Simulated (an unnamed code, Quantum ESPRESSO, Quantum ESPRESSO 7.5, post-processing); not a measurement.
## Gate doping of F-GeGe-F chair, 1 layer

Wanted: induced charge and band edges of F-GeGe-F chair, 1 layer beside a charged plate.

Main program and level: Quantum ESPRESSO 7.5; plane-wave DFT, PBE, GBRV ultrasoft pseudopotentials (geometry by the unnamed code with PAW datasets; geometry under PBE).

Report form: the programs' logs are mostly left out.

**1. Set-up**

The cell holds 4 atoms: 2 F and 2 Ge. Its edges and angles: a = 3.960 Å, b = 3.960 Å, c = 26.340 Å, α = 90.0°, β = 90.0°, γ = 120.0°. Vacuum lies along c.

This sheet is a model structure: its symmetry is held, and its stability is not tested here.

**2. Relaxation with the unnamed code**

A relaxation in the unnamed code fixes the structure of this slab for the runs on it.

input.yaml

```yaml
crystal:
  lattice:
    - [3.96, 0.0, 0.0]
    - [-1.98, 3.429460599, 0.0]
    - [0.0, 0.0, 26.34]
  atoms:
    - { symbol: F, position: [0.6666666667, 0.3333333333, 0.4176157935] }
    - { symbol: Ge, position: [0.6666666667, 0.3333333333, 0.4848139711] }
    - { symbol: Ge, position: [0.3333333333, 0.6666666667, 0.5151860289] }
    - { symbol: F, position: [0.3333333333, 0.6666666667, 0.5823842065] }
kpoints:
  mp_grid: { grid: [12, 12, 1] }
hamiltonian:
  xc: pbe
scf:
  occupations: { method: fermi_dirac, width: 0.05 }
  convergence: { dr2_threshold: 1.0e-08 }
efield:
  axis: 3
  dipole_correction: true
  ramp_position: 0.97
  ramp_width: 0.04
relax:
  f_tol: 0.01
  cell: { fix: [c, alpha, beta] }
output:
  write_potential: true
  write_density: true
  volumetric_format: npy
```

The run is started by

```
> dft run input.yaml --threads 4 --pin off --max-ram 8192MiB --backend cpu --events-out ev --progress --plain --runs-dir out
```

Run time: 30 s. Hardware: 4 threads of Arm Neoverse V2, shared host; peak memory 0.74 GiB; 1.9 min of CPU time.

Step by step:

```csv
step,energy less that of the first step (eV),largest force component (eV/Å),pressure (GPa),volume (Å³)
1,0.0000,0.3015,0.77,357.71
2,-0.1994,0.2395,0.45,392.95
3,-0.2089,0.2645,-0.28,411.33
4,-0.2259,0.0468,-0.03,404.06
5,-0.2263,0.0050,-0.03,403.46
6*,-0.2814,0.0043,0.19,403.46
7,-0.2879,0.0302,0.06,414.04
8,-0.2867,0.0070,0.00,418.02
9*,-0.2950,0.0070,0.02,418.02
```

Relaxation steps marked * repeat the geometry before them on a plane-wave basis chosen anew for their cell, so energy and pressure can jump there.

Forces are held to the 6 operations that the run works with; a distortion that breaks them can't arise in this run.

```csv
cell as run,before,after,change
a (Å),3.960,4.281,+8.1 %
b (Å),3.960,4.281,+8.1 %
```

The atoms that moved most (Å, along periodic axes as changes of fractional coordinates times the final cell, across vacuum about the mean position):

```csv
atom,dx,dy,dz,length
Ge3,0.000,0.000,-0.108,0.108
Ge2,0.000,0.000,0.108,0.108
F1,0.000,0.000,0.107,0.107
F4,0.000,0.000,-0.107,0.107
```

Final coordinates:

```xyz
4
Lattice="4.2808 0.0000 0.0000 -2.1404 3.7073 0.0000 0.0000 0.0000 26.3400" Properties=species:S:1:pos:R:3
F     2.1404    1.2358   11.1066
Ge    2.1404    1.2358   12.8780
Ge    0.0000    2.4715   13.4620
F     0.0000    2.4715   15.2334
```

Read from the output:

```
free energy                     : -10206.6061 eV
energy at zero smearing         : -10206.6052 eV
smearing term TS                : 0.001836 eV
Fermi energy                    : -4.885 eV
symmetry operations             : 6
work function of the upper face : 7.026 eV
work function of the lower face : 7.026 eV
dipole along the normal         : 1.71e-5 e·Å
```

**3. SCF with pw.x: neutral sheet, no gate**

The neutral sheet is the reference for densities and bands.

Level of this step: plane-wave DFT, PBE, GBRV ultrasoft pseudopotentials (Quantum ESPRESSO 7.5).

g0.in

```
&control
  prefix = 'g0'
  outdir = './out'
  pseudo_dir = './pseudo'
  calculation = 'scf'
  tprnfor = .true.
  tefield = .true.
  dipfield = .true.
/
&system
  ibrav = 0
  nat = 4
  ntyp = 2
  ecutwfc = 40
  ecutrho = 200
  occupations = 'smearing'
  smearing = 'fd'
  degauss = 0.004
  edir = 3
  emaxpos = 0.208197
  eopreg = 0.01
  eamp = 0.0
  nbnd = 27
/
&electrons
  conv_thr = 1e-07
  mixing_beta = 0.4
  electron_maxstep = 120
  mixing_mode = 'local-TF'
/
ATOMIC_SPECIES
  F   18.9984  f_pbe_v1.4.uspp.F.UPF
  Ge  72.6300  ge_pbe_v1.4.uspp.F.UPF
CELL_PARAMETERS angstrom
  4.28082327158640 0.00000000000000 -0.00000000000000
  -2.14041163579320 3.70730170230544 -0.00000000000000
  -0.00000000000000 -0.00000000000000 26.34000000000000
ATOMIC_POSITIONS crystal
  F   0.666666666667 0.333333333333 0.421662216368
  Ge  0.666666666667 0.333333333333 0.488913108119
  Ge  0.333333333333 0.666666666667 0.511086884227
  F   0.333333333333 0.666666666667 0.578337791286
K_POINTS automatic
  12 12 1 0 0 0
```

The run is started by

```
> OMP_NUM_THREADS=1 mpirun -n 4 pw.x -nk 4 -in g0.in > g0.out
```

This step gave:

```
free energy                          : -7137.7898 eV
energy at zero smearing              : -7137.7887 eV
Fermi energy                         : -4.923 eV
dipole along the normal              : 8.33e-5 e·Å
valence top, on the run's zero       : -4.967 eV
conduction bottom, on the run's zero : -4.967 eV
gap by band count                    : 8.12e-8 eV
```

By band count these two levels touch or overlap: there is no gap, and they are no band edges.

The run needed 18 iterations to bring the estimated error under 1e-07 Ry.

**4. Valence density**

The density shows how far the electrons spill into the vacuum.

g0.rho.in

```
&inputpp
  prefix = 'g0'
  outdir = './out'
  filplot = 'g0.rho.dat'
  plot_num = 0
/
```

The run is started by

```
> OMP_NUM_THREADS=1 mpirun -n 4 pp.x -in g0.rho.in > g0.rho.out
```

Numbers from this step:

| Quantity | Value |
| --- | --- |
| electrons by integration | 42.00 e |

The valence density, planar mean oscillates, so the rows of the table below give means over windows of 1.76 Å about each position, cut where the curve ends. Its maxima inside the range that stand out by 2 % of the span (Å: e/Å³): 11.1: 0.574, 12.9: 1.38, 13.5: 1.38, 15.2: 0.574. Its minima: 11.9: 0.111, 13.2: 1.19, 14.4: 0.111.

Mean over planes. Table of valence density, planar mean by z; means over each step:

```csv
z (Å),"valence density, planar mean (e/Å³)"
7.92,1.3e-5
9.68,0.0176
11.44,0.286
13.20,0.902
14.96,0.284
16.72,0.0136
18.48,1.0e-5
```

Valence density in the ca plane at fractional y = 0.333, with atoms of F and Ge within 0.2 Å of it. It is the smooth field of the valence electrons, not physical close to the nuclei.

Ten steps, logarithmic in the rise over the least value, from '0' (0 e/Å³) to '9' (33 e/Å³), each cell a mean:
```
00000000000000000000000111100000000000000000
00000000000000000013311233110000000000000000
00000000000000000146632487310000000000000000
00000000000000000157743699410000000000000000
00000000000000000135532476310000000000000000
00000000000000000012211122100000000000000000
00000000000000000000000011100000000000000000
00000000000000000000000001000000000000000000
00000000000000000000000000000000000000000000
00000000000000000000000000000000000000000000
00000000000000000000000001000000000000000000
```
Columns run along c (16.0 Å, from fractional 0.15 to 0.76 of the cell), rows up along a (4.3 Å). Atoms in or near the plane, at fractional coordinates: F at (0.42, 0.67), Ge at (0.49, 0.67).

**5. Potential by pp.x**

The neutral sheet's potential is written as the reference.

g0.pot.in

```
&inputpp
  prefix = 'g0'
  outdir = './out'
  filplot = 'g0.pot.dat'
  plot_num = 11
/
```

The run is started by

```
> OMP_NUM_THREADS=1 mpirun -n 4 pp.x -in g0.pot.in > g0.pot.out
```

**6. Bands along a path: neutral sheet, no gate**

The density is frozen and the levels are solved along a path.

g0.bands.in, as its differences from the input of step 3:

```diff
@@ -1,7 +1,6 @@
 &control
-  prefix = 'g0'
+  prefix = 'g0.bands'
   outdir = './out'
   pseudo_dir = './pseudo'
-  calculation = 'scf'
-  tprnfor = .true.
+  calculation = 'bands'
   tefield = .true.
@@ -42,3 +41,7 @@
   F   0.333333333333 0.666666666667 0.578337791286
-K_POINTS automatic
-  12 12 1 0 0 0
+K_POINTS crystal_b
+4
+  0.0000000000 0.0000000000 0.0000000000 14
+  0.5000000000 0.0000000000 0.0000000000 14
+  0.3333333333 0.3333333333 0.0000000000 14
+  0.0000000000 0.0000000000 0.0000000000 1
```

The run is started by

```
> cp -r out/g0.save out/g0.bands.save
> cp out/g0.xml out/g0.bands.xml
> OMP_NUM_THREADS=1 mpirun -n 4 pw.x -nk 4 -in g0.bands.in > g0.bands.out
```

Read from the output:

- valence top, on the run's zero: -4.966 eV
- conduction bottom, on the run's zero: -4.966 eV
- gap by band count: 4.13e-8 eV

Band numbers count within the set of bands kept for display. Electronic bands along the path, in eV, zero at the Fermi level; # counts the bands kept:

```csv
point,#5,#6,#7,#8,#9,#10,#11,#12
Γ,-3.85,-3.85,-0.24,-0.04,-0.04,1.98,3.91,3.91
halfway,-3.86,-3.80,-2.64,-0.66,1.71,2.56,4.98,5.75
M,-3.87,-3.71,-3.33,-1.06,1.49,3.70,4.88,8.06
halfway,-3.92,-3.64,-3.38,-1.68,2.95,3.91,4.88,6.92
K,-3.95,-3.51,-3.51,-2.01,4.47,4.47,5.34,5.34
halfway,-3.88,-3.76,-2.83,-1.10,2.44,3.03,4.13,6.63
Γ,-3.85,-3.85,-0.24,-0.04,-0.04,1.98,3.91,3.91
```

By band count these two levels touch or overlap: there is no gap, and they are no band edges.

**7. Ground state: charge 0.0272 e against a gate**

gate = .true. adds a charged plate at zgate that balances tot_charge; a barrier (block_1 to block_2, block_height) keeps the electrons off it, and dipfield leaves the far side free of field. Negative tot_charge adds electrons. The total energies that the log prints beside a gate are not used here.

g1.in, as its differences from the input of step 3:

```diff
@@ -1,3 +1,3 @@
 &control
-  prefix = 'g0'
+  prefix = 'g1'
   outdir = './out'
@@ -8,2 +8,3 @@
   dipfield = .true.
+  gate = .true.
 /
@@ -22,2 +23,8 @@
   eamp = 0.0
+  zgate = 0.220197
+  block = .true.
+  block_1 = 0.144267
+  block_2 = 0.296128
+  block_height = 2.0
+  tot_charge = 0.0272
   nbnd = 27
@@ -29,2 +36,3 @@
   mixing_mode = 'local-TF'
+  startingpot = 'file'
 /
```

The run is started by

```
> cp -r out/g0.save out/g1.save
> OMP_NUM_THREADS=1 mpirun -n 4 pw.x -nk 4 -in g1.in > g1.out
```

Numbers from this step:

```
Fermi energy : -5.212 eV
```

The run needed 12 iterations to bring the estimated error under 1e-07 Ry.

**8. Valence density**

g1.rho.in

```
&inputpp
  prefix = 'g1'
  outdir = './out'
  filplot = 'g1.rho.dat'
  plot_num = 0
/
```

The run is started by

```
> OMP_NUM_THREADS=1 mpirun -n 4 pp.x -in g1.rho.in > g1.rho.out
```

Numbers from this step:

- electrons by integration: 41.97 e

The density integrates to 41.973 electrons, as the 41.97 of the input ask.

**9. Electrostatic potential**

The potential should show the barrier, the kink at the plate, the step of the dipole correction and a flat far side.

g1.pot.in

```
&inputpp
  prefix = 'g1'
  outdir = './out'
  filplot = 'g1.pot.dat'
  plot_num = 11
/
```

The run is started by

```
> OMP_NUM_THREADS=1 mpirun -n 4 pp.x -in g1.pot.in > g1.pot.out
```

Electrostatic potential energy of an electron, with the sawtooth; zero at the Fermi level. Table of potential energy, planar mean by z:

z (Å), potential energy, planar mean (eV) and a bar from the least value:
```
        0        7.1 ###########
        1        7.1 ###########
        2        7.1 ###########
        3        7.1 ###########
        4       27.2 ########################
        5       34.3 #############################
        6       36.0 ##############################
        7       35.7 ##############################
        8        8.2 ############
        9        7.9 ###########
       10        7.5 ###########
       11        2.2 ########
       12        1.6 #######
       13       -9.2 
       14       -2.5 ####
       15        1.9 #######
       16        6.6 ###########
       17        7.1 ###########
       18        7.1 ###########
       19        7.1 ###########
       20        7.1 ###########
       21        7.1 ###########
       22        7.1 ###########
       23        7.1 ###########
       24        7.1 ###########
       25        7.1 ###########
       26        7.1 ###########
```

**10. Induced charge**

The planar mean oscillates, so the rows of the table below give means over windows of 0.5 Å about each position, cut where the curve ends. Its maxima inside the range that stand out by 2 % of the span (Å: e/Å³): 11.12: -2.9e-4, 11.82: 8.3e-5, 14.05: 1.3e-4. Its minima: 10.65: -8.4e-4, 11.36: -5.0e-4, 12.64: -9.1e-4, 15.22: -1.0e-4.

Planar mean against z; means over each step:

z (Å), planar mean (e/Å³) and a bar from the least value:
```
      6.5    0.00000 ##########################
      7.0    0.00000 ##########################
      7.5    0.00000 ##########################
      8.0    0.00000 ##########################
      8.5   -0.00001 ##########################
      9.0   -0.00002 #########################
      9.5   -0.00010 #######################
     10.0   -0.00034 ###############
     10.5   -0.00075 #
     11.0   -0.00045 ###########
     11.5   -0.00024 ##################
     12.0   -0.00008 #######################
     12.5   -0.00077 
     13.0   -0.00073 #
     13.5   -0.00015 #####################
     14.0    0.00011 ##############################
     14.5    0.00007 #############################
     15.0    0.00003 ###########################
     15.5   -0.00002 ##########################
     16.0    0.00001 ###########################
     16.5    0.00000 ##########################
     17.0    0.00000 ##########################
     17.5    0.00000 ##########################
```

The running integral, electrons below z by z:

z (Å), running integral, electrons below z (e/Å²) and a bar from the least value:
```
        7    0.00000 ##############################
        8    0.00000 ##############################
        9   -0.00001 ##############################
       10   -0.00014 ############################
       11   -0.00076 #################
       12   -0.00094 ##############
       13   -0.00164 ##
       14   -0.00178 
       15   -0.00170 #
       16   -0.00172 #
       17   -0.00171 #
       18   -0.00171 #
       19   -0.00171 #
       20   -0.00171 #
       21   -0.00171 #
       22   -0.00171 #
       23   -0.00171 #
       24   -0.00171 #
       25   -0.00171 #
       26   -0.00171 #
```

**11. Self-consistent run: charge 0.0815 e against a gate**

g2.in, as its differences from the input of step 7:

```diff
@@ -1,3 +1,3 @@
 &control
-  prefix = 'g1'
+  prefix = 'g2'
   outdir = './out'
@@ -28,3 +28,3 @@
   block_height = 2.0
-  tot_charge = 0.0272
+  tot_charge = 0.0815
   nbnd = 27
```

The run is started by

```
> cp -r out/g1.save out/g2.save
> OMP_NUM_THREADS=1 mpirun -n 4 pw.x -nk 4 -in g2.in > g2.out
```

Read from the output:

```
Fermi energy : -5.713 eV
```

**12. Density by pp.x**

g2.rho.in

```
&inputpp
  prefix = 'g2'
  outdir = './out'
  filplot = 'g2.rho.dat'
  plot_num = 0
/
```

The run is started by

```
> OMP_NUM_THREADS=1 mpirun -n 4 pp.x -in g2.rho.in > g2.rho.out
```

This step gave:

- electrons by integration: 41.92 e

**13. Potential by pp.x**

The vacuum level is read from the electrostatic potential (plot_num = 11), averaged over planes.

g2.pot.in

```
&inputpp
  prefix = 'g2'
  outdir = './out'
  filplot = 'g2.pot.dat'
  plot_num = 11
/
```

The run is started by

```
> OMP_NUM_THREADS=1 mpirun -n 4 pp.x -in g2.pot.in > g2.pot.out
```

**14. Bands along a path: charge 0.0815 e against a gate**

g2.bands.in, as its differences from the input of step 6:

```diff
@@ -1,3 +1,3 @@
 &control
-  prefix = 'g0.bands'
+  prefix = 'g2.bands'
   outdir = './out'
@@ -7,2 +7,3 @@
   dipfield = .true.
+  gate = .true.
 /
@@ -21,2 +22,8 @@
   eamp = 0.0
+  zgate = 0.220197
+  block = .true.
+  block_1 = 0.144267
+  block_2 = 0.296128
+  block_height = 2.0
+  tot_charge = 0.0815
   nbnd = 27
```

The run is started by

```
> cp -r out/g2.save out/g2.bands.save
> cp out/g2.xml out/g2.bands.xml
> OMP_NUM_THREADS=1 mpirun -n 4 pw.x -nk 4 -in g2.bands.in > g2.bands.out
```

Read from the output:

```
valence top, on the run's zero       : -5.559 eV
conduction bottom, on the run's zero : -5.559 eV
```

Band numbers count within the set of bands kept for display. The electronic bands at the labelled points (eV, zero at the Fermi level; # counts the bands kept):

```csv
point,#5,#6,#7,#8,#9,#10,#11,#12
Γ,-3.33,-3.33,-0.05,0.15,0.15,2.30,4.11,4.11
halfway,-3.37,-3.37,-2.34,-0.45,1.91,2.87,5.18,5.95
M,-3.40,-3.35,-2.91,-0.84,1.69,3.99,5.18,8.27
halfway,-3.48,-3.29,-2.94,-1.42,3.14,4.20,5.17,7.11
K,-3.53,-3.24,-2.98,-1.73,4.74,4.78,5.50,5.55
halfway,-3.41,-3.35,-2.50,-0.87,2.70,3.27,4.33,6.92
Γ,-3.33,-3.33,-0.05,0.15,0.15,2.30,4.11,4.11
```

By band count these two levels touch or overlap: there is no gap, and they are no band edges.

**15. Induced charge**

The planar mean oscillates, so the rows of the table below give means over windows of 1 Å about each position, cut where the curve ends. Its maxima inside the range that stand out by 2 % of the span (Å: e/Å³): 11.1: -9.5e-4, 11.8: 2.3e-4, 14.0: 3.8e-4. Its minima: 10.7: -0.00256, 11.4: -0.00155, 12.8: -0.00269, 15.2: -3.3e-4.

Table of planar mean by z; means over each step:

```csv
z (Å),planar mean (e/Å³)
7,-1.5e-7
8,-3.4e-6
9,-7.7e-5
10,-0.00109
11,-0.00165
12,-6.4e-4
13,-0.00196
14,2.2e-4
15,3.3e-5
16,3.0e-5
17,3.0e-6
18,1.1e-7
```

The running integral, electrons below z by z:

```csv
z (Å),"running integral, electrons below z (e/Å²)"
7.5,-1.8e-7
8.0,-8.8e-7
8.5,-4.1e-6
9.0,-2.0e-5
9.5,-9.5e-5
10.0,-4.0e-4
10.5,-0.00131
11.0,-0.00228
11.5,-0.00287
12.0,-0.00285
12.5,-0.00360
13.0,-0.00488
13.5,-0.00544
14.0,-0.00533
14.5,-0.00519
15.0,-0.00509
15.5,-0.00517
16.0,-0.00515
16.5,-0.00514
17.0,-0.00514
17.5,-0.00514
18.0,-0.00514
18.5,-0.00514
19.0,-0.00514
19.5,-0.00514
20.0,-0.00514
20.5,-0.00514
21.0,-0.00514
21.5,-0.00514
22.0,-0.00514
22.5,-0.00514
23.0,-0.00514
23.5,-0.00514
24.0,-0.00514
24.5,-0.00514
25.0,-0.00514
25.5,-0.00514
26.0,-0.00514
```

**16. SCF with pw.x: charge 0.163 e against a gate**

g3.in, as its differences from the input of step 11:

```diff
@@ -1,3 +1,3 @@
 &control
-  prefix = 'g2'
+  prefix = 'g3'
   outdir = './out'
@@ -28,3 +28,3 @@
   block_height = 2.0
-  tot_charge = 0.0815
+  tot_charge = 0.163
   nbnd = 27
```

The run is started by

```
> cp -r out/g2.save out/g3.save
> OMP_NUM_THREADS=1 mpirun -n 4 pw.x -nk 4 -in g3.in > g3.out
```

Read from the output:

- Fermi energy: -6.432 eV

**17. Density by pp.x**

g3.rho.in

```
&inputpp
  prefix = 'g3'
  outdir = './out'
  filplot = 'g3.rho.dat'
  plot_num = 0
/
```

The run is started by

```
> OMP_NUM_THREADS=1 mpirun -n 4 pp.x -in g3.rho.in > g3.rho.out
```

Read from the output:

| Quantity | Value |
| --- | --- |
| electrons by integration | 41.84 e |

(Part 1 of 2 ends here.)

[Logs are printed without paths, hosts, clocks, repeated set-up lines and the standing remarks that a program may print on its own settings, such as how far it seeks lower states.]

[Hosts, paths, dates, database ids (printed as entryN), source tags and the programs' standing remarks are cut or masked in the printed files.]

[Maps of the electrostatic potential energy from the unnamed code leave out the sawtooth potential of an applied field or a dipole correction, so their vacuum need not be flat; planar profiles and work functions include it.]
